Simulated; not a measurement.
Computed results, one entry a study.

```
! title: Stack of 1T-SiSSe under Y2COS MXene, shifted by a third of the diagonal in a perpendicular field
! method: plane-wave DFT, PBE-D3(BJ), built-in PAW (and 2 further levels or steps)
! program: unnamed code
! settings of one run: cutoff 420 eV, 18×18×1 k-mesh, smearing width 0.02585 eV, 2 layers
! cost: 9 runs, 11 min in all on 4 threads of Arm Neoverse V1, shared host (the runs of this entry)
! notes: The program’s warnings: xc potential rough in thin density. There is no gap over 0.03 eV, with or without the field. The main runs have no spin polarisation; a magnetic state could lie lower and would change these results. Spin-orbit coupling is left out. The MXene’s terminations sit over the metal atoms of its far layer; the site over carbon or nitrogen, which some compounds prefer, was not run.
! gap without field: none
! work function, upper face: 5.62 eV
! step between the vacuum levels: -0.0981 eV
! equivalent conductor thickness, atoms held: 12.3 Å
CELL_PARAMETERS angstrom
3.51384 0.00000 0.00000
-1.75692 3.04308 0.00000
0.00000 0.00000 28.92399
ATOMIC_POSITIONS crystal
Se 0.66667 0.33333 0.31116
Si 0.00000 0.00000 0.36049
S 0.33333 0.66667 0.40412
S 0.66667 0.33333 0.49386
Y 0.00000 0.00000 0.55302
C 0.33333 0.66667 0.60042
Y 0.66667 0.33333 0.66309
O 0.00000 0.00000 0.68884
```

[Logs are printed without paths, hosts, clocks, repeated set-up lines and the standing remarks that a program may print on its own settings, such as how far it seeks lower states.]

[Hosts, paths, dates, database ids (printed as entryN), source tags and the programs' standing remarks are cut or masked in the printed files.]

[Maps of the electrostatic potential energy from the program leave out the sawtooth potential of an applied field or a dipole correction, so their vacuum need not be flat; planar profiles and work functions include it.]
